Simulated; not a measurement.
# 1T-PdS2 bilayer (AA) in a perpendicular field, part 2 of 4

Aim: how the 1T-PdS2 bilayer (AA) screens a field along its normal, and what the field does to its bands. A positive field points along +c.

Plane-wave DFT, PBE-D3(BJ), built-in PAW (the session's first sound run).

So far. Step 2 (Relaxing the slab): The lattice constant a goes from 3.550 to 3.541 Å.

## (3) Single point, field 0, start network

A sawtooth potential applies the field, turning back in the middle of the vacuum. With the dipole correction the typed value is the field outside the slab. The induced dipole is small, so the SCF threshold is tight.

The cell differs from the one that the last finished run ended in (c 45.757 → 25.074 Å).

input.yaml

```yaml
crystal:
  lattice:
    - [3.5408779125, 0.0, 0.0]
    - [-1.7704389563, 3.0664902239, 0.0]
    - [0.0, 0.0, 25.0737758985]
  atoms:
    - { symbol: S, position: [0.6666666667, 0.3333333333, 0.3589407529] }
    - { symbol: Pd, position: [0.0, 0.0, 0.4090477282] }
    - { symbol: S, position: [0.3333333333, 0.6666666667, 0.4578819482] }
    - { symbol: S, position: [0.6666666667, 0.3333333333, 0.5421180518] }
    - { symbol: Pd, position: [0.0, 0.0, 0.5909522718] }
    - { symbol: S, position: [0.3333333333, 0.6666666667, 0.6410592471] }
kpoints:
  mp_grid: { grid: [18, 18, 1] }
  band_path:
    path: [[0, 0, 0], [0.5, 0, 0], [0.33333333, 0.33333333, 0], [0, 0, 0]]
    npoints: 16
hamiltonian:
  xc: pbe
  dispersion: d3bj
scf:
  occupations: { method: fermi_dirac, width: 0.05 }
  convergence: { dr2_threshold: 1.0e-10 }
efield:
  axis: 3
  dipole_correction: true
  ramp_position: 0.97
  ramp_width: 0.06
  amplitude: 0
output:
  dos: { projected: true, e_range: [-6, 5] }
  bader: true
  write_potential: true
  write_density: true
  volumetric_format: npy
  elf: true
```

Run with:

```bash
> dft run input.yaml --threads 4 --pin off --max-ram 6144MiB --backend cpu --events-out ev --progress --plain --runs-dir out
```

Numbers of over 12 decimals in the logs are rounded to 6 here.

The program printed:

```text
[...]
Crystal: 6 atoms, lattice volume = 272.253 Å³
Basis set: ecut = 420 eV, 5261 PW (Γ)
Bands: 36, of which v1, the nominal top of the filled ones, is band 30 counted from 1 (29 counted from 0)
Symmetry: 6 space group operations
k-points: 37 of 324 (time reversal used)
[...]
SCF iter   1: F=—  HF=-17556.978520 eV  |F-HF|=—  |Δ(HF+E_count)|=         —  Δρ=3.13e-3  dr2=4.28e-2  ethr=1.77e-3  p=0.000 e·Å  D=6.97e-15 V/Å  ΔV_dip=-0.00 eV  dr2_dipole=5.34e-7  V_vac-E_F(+/−)=5.42/5.42 eV  ⟨swp⟩=10.2  Hψ=7317  notcnv=0
efield: sawtooth ramp at fractional position 0.9700 (set: `efield.ramp_position`, or a place that a band, a saddle search or an elastic batch's reference lends), width 0.0600; the density the first Hamiltonian is built on has a dipole p = 0.000 e·Å; the dipole correction subtracts the counter field D = 6.97e-15 V/Å, which shifts the + side's vacuum level by -0.00 eV against the − side's; the planar-averaged density in the ramp window peaks in size at 4.8e-6 e/Å³
[...]
SCF iter   2: F=—  HF=-17556.986068 eV  |F-HF|=—  |Δ(HF+E_count)|=   7.55e-3  Δρ=3.55e-3  dr2=8.56e-2  ethr=7.14e-5  p=0.000 e·Å  D=6.79e-5 V/Å  ΔV_dip=-0.00 eV  dr2_dipole=3.63e-6  V_vac-E_F(+/−)=5.45/5.45 eV  ⟨swp⟩=3.8  Hψ=3389  notcnv=0
[...]
SCF iter  10: F=-17556.975432 eV  HF=-17556.975432 eV  |F-HF|=3.64e-12  |Δ(HF+E_count)|=  8.00e-11  Δρ=5.74e-8  dr2=1.34e-11  ethr=1.00e-12  p=-0.000 e·Å  D=-4.94e-8 V/Å  ΔV_dip=0.00 eV  dr2_dipole=9.98e-13  V_vac-E_F(+/−)=5.40/5.40 eV  ⟨swp⟩=1.5  Hψ=3462  notcnv=0
SCF 1 converged in 10 iterations: F = -17556.975432 eV  dr2 = 1.34e-11
[...]
NSCF: frozen V_eff on 49 k-points
efield: sawtooth ramp at fractional position 0.9700 (kept from the solve that this one continues, or follows in the run), width 0.0600; the density the first Hamiltonian is built on has a dipole p = -0.000 e·Å; the dipole correction subtracts the counter field D = -4.94e-8 V/Å, which shifts the + side's vacuum level by +0.00 eV against the − side's; the planar-averaged density in the ramp window peaks in size at 2.6e-6 e/Å³
[...]
SCF converged after 10 iterations
Free energy (F): -17556.975432 eV
[...]
Internal energy: -17556.963743 eV  (E = F + TS)
E sigma→0 (E₀):  -17556.969588 eV
Entropy (-TS):   -0.011689 eV (-1.948 meV/atom)
Fermi energy:    0.850173 eV
Dipole field:    D = 0.000001 V/Å  (p = 0.000002 e·Å, saw-weighted, corrected)
Work function:   Φ+ = 5.3997 eV   Φ− = 5.3997 eV
Levels:          The Fermi level and band energies are counted from a zero that moves with the ramp; work functions are not
[...]
--- Band table (eV; the first three rows and the last of 37) ---
  k-point 0: bands = [... 26 lower, -0.5317, -0.1195, -0.1195, 0.7621, 2.0502, 2.0502, 2.6105, 2.6105, ... 2 higher]
  k-point 1: bands = [... 26 lower, -0.5333, -0.1806, -0.1161, 0.8418, 1.9215, 2.0007, 2.4504, 2.5839, ... 2 higher]
  k-point 2: bands = [... 26 lower, -0.5552, -0.2985, -0.1205, 0.7833, 1.7820, 1.8823, 2.0432, 2.5151, ... 2 higher]
  k-point 36: bands = [... 26 lower, -1.5419, -1.5419, -0.9878, -0.9878, 1.0049, 1.0049, 2.2059, 2.2059, ... 2 higher]
--- Bader charges: 6 sites ---
  site symbol  charge [e]  shift [e]
     0      S     -0.2750     0.0073
     1     Pd      0.5099     0.0149
     2      S     -0.2349     0.0076
     3      S     -0.2349     0.0076
     4     Pd      0.5099     0.0149
     5      S     -0.2750     0.0073
  estimated error of the sums over rays = 3.5e-4 e
```

Wall time 28 s (4 threads of Arm Neoverse V1, shared host); peak memory 0.75 GiB.

The column dr2 measures how far the density is from self-consistency, as an energy; F and HF (Harris–Foulkes) agree once it is small.

Numbers from this step:

- energy at zero smearing: -17556.9696 eV
- work function, upper face: 5.400 eV
- dipole along the normal: 1.66e-6 e·Å

Running mean over a fixed 2.6 Å (it still follows the layers) of the planar mean; the ramp of the sawtooth is left out. Electron's electrostatic potential energy less the Fermi level against z:

z (Å), electron's electrostatic potential energy less the Fermi level (eV) and a bar from the least value:
```
      3.5       5.40 ##############################
      4.0       5.40 ##############################
      4.5       5.40 ##############################
      5.0       5.40 ##############################
      5.5       5.39 ##############################
      6.0       5.37 ##############################
      6.5       5.26 ##############################
      7.0       4.76 #############################
      7.5       3.15 #########################
      8.0       0.92 ####################
      8.5      -1.58 ###############
      9.0      -4.55 #########
      9.5      -7.18 ###
     10.0      -8.43 
     10.5      -8.48 
     11.0      -7.39 ##
     11.5      -5.22 #######
     12.0      -3.64 ##########
     12.5      -3.26 ###########
     13.0      -3.54 ###########
     13.5      -4.89 ########
     14.0      -7.11 ###
     14.5      -8.41 
     15.0      -8.49 
     15.5      -7.47 ##
     16.0      -5.00 ########
     16.5      -1.99 ##############
     17.0       0.57 ####################
     17.5       2.84 ########################
     18.0       4.60 ############################
     18.5       5.23 ##############################
     19.0       5.36 ##############################
     19.5       5.39 ##############################
     20.0       5.40 ##############################
     20.5       5.40 ##############################
     21.0       5.40 ##############################
     21.5       5.40 ##############################
     22.0       5.40 ##############################
```

The density of states has structure finer than the step of the table below, so its rows give means over 0.25 eV, whole bins alone (the curve runs from -6 to 2.02 eV). Peaks (eV: height): -5.890: 13.2, -5.750: 15.4, -4.240: 12.7, -3.460: 13.0, -1.840: 20.1, 1.310: 12.0, 1.440: 13.1.

Table of density of states by energy, zero at the Fermi level; means over each step:

```csv
energy (eV),density of states (states/eV a cell)
-5.75,9.04
-5.50,3.84
-5.25,4.62
-5.00,5.37
-4.75,6.72
-4.50,8.40
-4.25,8.90
-4.00,5.77
-3.75,1.64
-3.50,4.92
-3.25,7.23
-3.00,7.46
-2.75,5.79
-2.50,5.53
-2.25,5.86
-2.00,6.42
-1.75,5.77
-1.50,6.63
-1.25,3.78
-1.00,3.13
-0.75,1.61
-0.50,0.493
-0.25,0.364
0.00,0.853
0.25,5.04
0.50,2.90
0.75,5.89
1.00,4.41
1.25,6.14
1.50,6.70
1.75,1.02
```

Projected DOS per atom over height of the atomic layer and energy from the Fermi level. Layers: S Pd S S Pd S from below.

Values in states/eV, 22 rows by 6 columns, each cell a mean:
```
0.10 0.07 0.12 0.12 0.07 0.10
0.94 0.75 1.37 1.37 0.75 0.94
0.82 0.63 1.08 1.08 0.63 0.82
0.94 0.68 0.76 0.76 0.68 0.94
0.82 0.63 0.47 0.47 0.63 0.82
0.29 0.20 0.23 0.23 0.20 0.29
0.10 0.03 0.07 0.07 0.03 0.10
0.35 0.09 0.24 0.24 0.09 0.35
0.88 0.23 0.67 0.67 0.23 0.88
1.21 0.52 1.02 1.02 0.52 1.21
1.21 0.76 0.87 0.87 0.76 1.21
1.13 0.88 0.80 0.80 0.88 1.13
0.81 1.04 0.77 0.77 1.04 0.81
0.92 1.62 0.88 0.88 1.62 0.92
0.47 2.42 0.63 0.63 2.42 0.47
0.15 1.00 0.20 0.20 1.00 0.15
0.31 2.04 0.42 0.42 2.04 0.31
0.76 3.00 0.80 0.80 3.00 0.76
1.12 1.74 0.45 0.45 1.74 1.12
0.68 1.09 0.45 0.45 1.09 0.68
0.41 1.06 0.64 0.64 1.06 0.41
1.13 2.98 0.79 0.79 2.98 1.13
```
Columns: height of the atomic layer (Å) from 9 to 16.1 (not evenly spaced); rows upwards: energy from the Fermi level (eV) from -5.96 to 1.96.

Electronic bands along the path, in eV, zero at the Fermi level:

```csv
point,band 27,band 28,band 29,band 30,band 31,band 32,band 33,band 34
Γ,-1.38,-0.97,-0.97,-0.09,1.20,1.20,1.76,1.76
halfway,-1.74,-1.41,-1.27,-0.80,0.07,0.80,1.19,1.55
M,-2.66,-2.58,-2.54,-1.52,0.80,0.86,1.34,1.73
halfway,-2.71,-2.30,-1.97,-1.53,0.45,0.69,1.02,1.57
K,-2.39,-2.39,-1.84,-1.84,0.15,0.15,1.36,1.36
halfway,-1.61,-1.52,-1.51,-0.81,0.32,0.67,0.74,1.52
Γ,-1.38,-0.97,-0.97,-0.09,1.20,1.20,1.76,1.76
```

ELF in the ca plane at fractional y = 0.000, with atoms of Pd within 0.2 Å of it. It is the smooth field of the valence electrons, not physical close to the nuclei.

Values, 5 rows by 16 columns, each cell a mean:
```
0.00 0.00 0.00 0.00 0.00 0.01 0.05 0.20 0.45 0.37 0.12 0.08 0.32 0.46 0.25 0.07
0.00 0.00 0.00 0.00 0.00 0.06 0.36 0.53 0.27 0.37 0.37 0.29 0.43 0.24 0.49 0.43
0.00 0.00 0.00 0.00 0.00 0.11 0.56 0.69 0.29 0.48 0.51 0.41 0.57 0.23 0.65 0.63
0.00 0.00 0.00 0.00 0.00 0.03 0.24 0.41 0.30 0.32 0.28 0.21 0.35 0.30 0.38 0.30
0.00 0.00 0.00 0.00 0.00 0.00 0.03 0.20 0.45 0.42 0.10 0.06 0.36 0.45 0.28 0.05
```
Columns run along c (16.0 Å, from fractional 0.06 to 0.70 of the cell), rows up along a (3.5 Å). Atoms in or near the plane, at fractional coordinates: Pd at (0.41, 0.00), Pd at (0.59, 0.00).

Electrostatic potential energy in the ca plane at fractional y = 0.000, with atoms of Pd within 0.2 Å of it. With pseudopotentials it is smooth inside the atoms' cores, unlike the true potential.

Ten even steps from '0' (-51 eV) to '9' (6 eV), each cell a mean:
```
99999999999999999999972001589999985100279999
99999999999999999999986324799999997523689999
99999999999999999999988888899999998888889999
99999999999999999999889999888999888999988999
99999999999999999998889999888999888999988899
99999999999999999999888888889999988888888999
99999999999999999999987657899999998756789999
99999999999999999999984102689999996200489999
99999999999999999999971000489999985000179999
```
Columns run along c (16.0 Å, from fractional 0.06 to 0.70 of the cell; values clipped at the 3rd and 97th percentile), rows up along a (3.5 Å). Atoms in or near the plane, at fractional coordinates: Pd at (0.41, 0.00), Pd at (0.59, 0.00).

Valence density in the ca plane at fractional y = 0.000, with atoms of Pd within 0.2 Å of it. It is the smooth field of the valence electrons, not physical close to the nuclei.

Ten steps, logarithmic in the rise over the least value, from '0' (0 e/Å³) to '9' (13 e/Å³), each cell a mean:
```
00000000000000000000137998521000125899741000
00000000000000000001124675321000123576421100
00000000000000000011222333222111222333222110
00000000000000000012222222222212222222222210
00000000000000000012222212232212232212222210
00000000000000000012222222222111222222222210
00000000000000000001223454321111123454322100
00000000000000000001136887421000124788631100
00000000000000000000148999621000125999841000
```
Columns run along c (16.0 Å, from fractional 0.06 to 0.70 of the cell), rows up along a (3.5 Å). Atoms in or near the plane, at fractional coordinates: Pd at (0.41, 0.00), Pd at (0.59, 0.00).

The work function of the upper face is 5.40 eV.

## (4) Single point, field 0.03 V/Å

input.yaml: that of step 3 with these lines changed.

```diff
@@ -28,6 +28,4 @@
   ramp_width: 0.06
-  amplitude: 0
+  amplitude: 0.03
 output:
-  dos: { projected: true, e_range: [-6, 5] }
-  bader: true
   write_potential: true
@@ -35,2 +33 @@
   volumetric_format: npy
-  elf: true
```

The program printed:

```text
[...]
Crystal: 6 atoms, lattice volume = 272.253 Å³
Basis set: ecut = 420 eV, 5261 PW (Γ)
Bands: 36, of which v1, the nominal top of the filled ones, is band 30 counted from 1 (29 counted from 0)
Symmetry: 6 space group operations
k-points: 37 of 324 (time reversal used)
[...]
k-point 0: bands = [... 26 lower, -0.5318, -0.1195, -0.1195, 0.7620, 2.0502, 2.0502, 2.6104, 2.6104, ... 2 higher]
  k-point 1: bands = [... 26 lower, -0.5333, -0.1806, -0.1161, 0.8418, 1.9215, 2.0007, 2.4504, 2.5839, ... 2 higher]
  k-point 2: bands = [... 26 lower, -0.5553, -0.2985, -0.1206, 0.7833, 1.7820, 1.8823, 2.0432, 2.5150, ... 2 higher]
  k-point 36: bands = [... 26 lower, -1.5421, -1.5418, -0.9894, -0.9862, 1.0035, 1.0062, 2.2053, 2.2064, ... 2 higher]
[key lines of the parts left out:]
SCF converged after 13 iterations
Free energy (F): -17556.975675 eV
Fermi energy:    0.850135 eV
Dipole field:    D = 0.010756 V/Å  (p = 0.016184 e·Å, saw-weighted, corrected)
```

Wall time 19 s (4 threads); peak memory 0.73 GiB; 76 s of CPU time.

The dipole is 0.0162 e·Å.

## (5) Single point, field -0.03 V/Å

input.yaml: that of step 4 with these lines changed.

```diff
@@ -28,3 +28,3 @@
   ramp_width: 0.06
-  amplitude: 0.03
+  amplitude: -0.03
 output:
```

The program printed:

```text
[...]
Crystal: 6 atoms, lattice volume = 272.253 Å³
Basis set: ecut = 420 eV, 5261 PW (Γ)
Bands: 36, of which v1, the nominal top of the filled ones, is band 30 counted from 1 (29 counted from 0)
Symmetry: 6 space group operations
k-points: 37 of 324 (time reversal used)
[...]
k-point 0: bands = [... 26 lower, -0.5318, -0.1195, -0.1195, 0.7620, 2.0502, 2.0502, 2.6104, 2.6104, ... 2 higher]
  k-point 1: bands = [... 26 lower, -0.5333, -0.1806, -0.1161, 0.8418, 1.9215, 2.0007, 2.4504, 2.5839, ... 2 higher]
  k-point 2: bands = [... 26 lower, -0.5553, -0.2985, -0.1206, 0.7833, 1.7820, 1.8823, 2.0432, 2.5150, ... 2 higher]
  k-point 36: bands = [... 26 lower, -1.5421, -1.5418, -0.9894, -0.9862, 1.0035, 1.0062, 2.2053, 2.2064, ... 2 higher]
[key lines of the parts left out:]
SCF converged after 13 iterations
Free energy (F): -17556.975675 eV
Fermi energy:    0.850135 eV
Dipole field:    D = -0.010756 V/Å  (p = -0.016184 e·Å, saw-weighted, corrected)
```

Wall time 19 s (4 threads); peak memory 0.74 GiB; 75 s of CPU time.

The dipole is -0.0162 e·Å.

## (6) Atoms held, field 0.15 V/Å

input.yaml: that of step 5 with these lines changed.

```diff
@@ -26,5 +26,5 @@
   dipole_correction: true
-  ramp_position: 0.97
-  ramp_width: 0.06
-  amplitude: -0.03
+  ramp_position: 0.9501
+  ramp_width: 0.0997
+  amplitude: 0.15
 output:
```

The program printed:

```text
[...]
Crystal: 6 atoms, lattice volume = 272.253 Å³
Basis set: ecut = 420 eV, 5261 PW (Γ)
Bands: 36, of which v1, the nominal top of the filled ones, is band 30 counted from 1 (29 counted from 0)
Symmetry: 6 space group operations
k-points: 37 of 324 (time reversal used)
[...]
k-point 0: bands = [... 26 lower, -0.5327, -0.1200, -0.1200, 0.7613, 2.0493, 2.0493, 2.6099, 2.6099, ... 2 higher]
  k-point 1: bands = [... 26 lower, -0.5343, -0.1809, -0.1166, 0.8411, 1.9206, 1.9998, 2.4499, 2.5834, ... 2 higher]
  k-point 2: bands = [... 26 lower, -0.5562, -0.2982, -0.1211, 0.7826, 1.7809, 1.8814, 2.0429, 2.5145, ... 2 higher]
  k-point 36: bands = [... 26 lower, -1.5436, -1.5420, -0.9965, -0.9802, 0.9973, 1.0107, 2.2023, 2.2082, ... 2 higher]
[key lines of the parts left out:]
SCF converged after 13 iterations
Free energy (F): -17556.981501 eV
Fermi energy:    0.849340 eV
Dipole field:    D = 0.053786 V/Å  (p = 0.080925 e·Å, saw-weighted, corrected)
```

It took 19 s on 4 threads; peak memory 0.74 GiB; 74 s of CPU time.

The dipole is 0.0809 e·Å.

## (7) Single point, field 0.25 V/Å

input.yaml: that of step 6 with these lines changed.

```diff
@@ -28,3 +28,3 @@
   ramp_width: 0.0997
-  amplitude: 0.15
+  amplitude: 0.25
 output:
```

The program printed:

```text
[...]
Crystal: 6 atoms, lattice volume = 272.253 Å³
Basis set: ecut = 420 eV, 5261 PW (Γ)
Bands: 36, of which v1, the nominal top of the filled ones, is band 30 counted from 1 (29 counted from 0)
Symmetry: 6 space group operations
k-points: 37 of 324 (time reversal used)
[...]
k-point 0: bands = [... 26 lower, -0.5347, -0.1210, -0.1210, 0.7598, 2.0475, 2.0475, 2.6089, 2.6089, ... 2 higher]
  k-point 1: bands = [... 26 lower, -0.5363, -0.1817, -0.1176, 0.8396, 1.9187, 1.9980, 2.4489, 2.5823, ... 2 higher]
  k-point 2: bands = [... 26 lower, -0.5582, -0.2978, -0.1221, 0.7811, 1.7788, 1.8796, 2.0421, 2.5134, ... 2 higher]
  k-point 36: bands = [... 26 lower, -1.5459, -1.5432, -1.0031, -0.9759, 0.9913, 1.0136, 2.1991, 2.2088, ... 2 higher]
[key lines of the parts left out:]
SCF converged after 13 iterations
Free energy (F): -17556.992291 eV
Fermi energy:    0.847719 eV
Dipole field:    D = 0.089654 V/Å  (p = 0.134890 e·Å, saw-weighted, corrected)
```

The job ended after 19 s (4 threads; peak memory 0.74 GiB).

The dipole is 0.135 e·Å.

## (8) Single point, field -0.25 V/Å

input.yaml: that of step 7 with these lines changed.

```diff
@@ -28,4 +28,6 @@
   ramp_width: 0.0997
-  amplitude: 0.25
+  amplitude: -0.25
 output:
+  dos: { projected: true, e_range: [-6, 5] }
+  bader: true
   write_potential: true
@@ -33 +35,2 @@
   volumetric_format: npy
+  elf: true
```

The program printed:

```text
[...]
Crystal: 6 atoms, lattice volume = 272.253 Å³
Basis set: ecut = 420 eV, 5261 PW (Γ)
Bands: 36, of which v1, the nominal top of the filled ones, is band 30 counted from 1 (29 counted from 0)
Symmetry: 6 space group operations
k-points: 37 of 324 (time reversal used)
[...]
k-point 36: bands = [... 26 lower, -1.5463, -1.5436, -1.0035, -0.9763, 0.9909, 1.0132, 2.1987, 2.2084, ... 2 higher]
--- Bader charges: 6 sites ---
  site symbol  charge [e]  shift [e]
     0      S     -0.2593     0.0073
     1     Pd      0.5099     0.0149
     2      S     -0.2376     0.0076
     3      S     -0.2322     0.0076
     4     Pd      0.5098     0.0148
     5      S     -0.2907     0.0073
  estimated error of the sums over rays = 3.5e-4 e
[key lines of the parts left out:]
SCF converged after 13 iterations
Free energy (F): -17556.992291 eV
Fermi energy:    0.847316 eV
Dipole field:    D = -0.089654 V/Å  (p = -0.134890 e·Å, saw-weighted, corrected)
```

Elapsed: 30 s, on 4 threads; peak memory 0.74 GiB.

The dipole is -0.135 e·Å.

[end of part 2 of 4]

[Logs are printed without paths, hosts, clocks, repeated set-up lines and the standing remarks that a program may print on its own settings, such as how far it seeks lower states.]

[Hosts, paths, dates, database ids (printed as entryN), source tags and the programs' standing remarks are cut or masked in the printed files.]

[Maps of the electrostatic potential energy from the program leave out the sawtooth potential of an applied field or a dipole correction, so their vacuum need not be flat; planar profiles and work functions include it.]
